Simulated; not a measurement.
The crystal is MgCdTe2 (zincblende [001] superlattice) (P-4m2).

The structure was built from a prototype and need not be the compound's stable phase.

```cif
data_structure
_symmetry_space_group_name_H-M 'P 1'
_symmetry_Int_Tables_number 1
_cell_length_a 4.5764
_cell_length_b 4.5763
_cell_length_c 6.4456
_cell_angle_alpha 90.000
_cell_angle_beta 90.000
_cell_angle_gamma 90.000
_cell_volume 134.99
loop_
_atom_site_label
_atom_site_type_symbol
_atom_site_fract_x
_atom_site_fract_y
_atom_site_fract_z
_atom_site_occupancy
Cd1 Cd 0.00000 0.00000 0.12480 1
Te2 Te 0.50000 0.00000 0.37836 1
Mg3 Mg 0.50000 0.50000 0.62481 1
Te4 Te 0.00000 0.50000 0.87126 1
```

The structure was relaxed with PBEsol. The runs that relaxed it are not among those shown. Spin-orbit coupling is left out unless a run names it.

Gaps computed with an electronic-structure code without a self-energy: PBEsol 1.42 eV and HSE06 2.40 eV.

Estimate the G0W0@PBEsol gap with 4×4×2 mesh, 261 empty bands, screening to 90 eV, PAW set soft_1 files.

About 2.34 eV: on its mesh the run moves the gap from 1.42 eV by +0.92 eV. Among the scalar-relativistic levels given, HSE06 is nearest (+0.06 eV). Bands and cutoff are finite, so the gap is not at the basis limit. The miss can reach some tenths of an eV and take either sign; the mesh is an error of its own. The 4×4×2 mesh is coarse for this cell (its supercell is 13 Å along the shortest edge). The RPA ε∞ on it, from the PBEsol start, is 8.14 and 9.30; such meshes misread the long-range screening, most where the gap is narrow. The many-body steps are scalar-relativistic: spin-orbit coupling is not in them.

Run times and hardware (MgCdTe2, 4 atoms, cutoff 420 eV), all on 4 threads of Arm Neoverse V1, shared host:

| run | level | k-mesh | empty bands | screening cutoff | frequencies | wall time |
| --- | --- | --- | --- | --- | --- | --- |
| SCF and bands | PBEsol | 6×6×4 | – | – | – | 14 s |
| G0W0 | PBEsol | 4×4×2 | 261 | 90 eV | contour deformation | 2.4 min |
| SCF and bands | HSE06 | 4×4×2 | – | – | – | 51 s |

[Paths, hosts, dates, memory and timing lines, banners, echoed tables and standing remarks are left out of the program output.]

[Logs are printed without paths, hosts, clocks, repeated set-up lines and the standing remarks that a program may print on its own settings, such as how far it seeks lower states.]

[Runs of the session that timed out or met a known fault of the program may be left out.]

[Cells called generated may have been cut or substituted from an entry of the Crystallography Open Database or the Materials Project.]

[Hosts, paths, dates, database ids (printed as entryN), source tags and the programs' standing remarks are cut or masked in the printed files.]
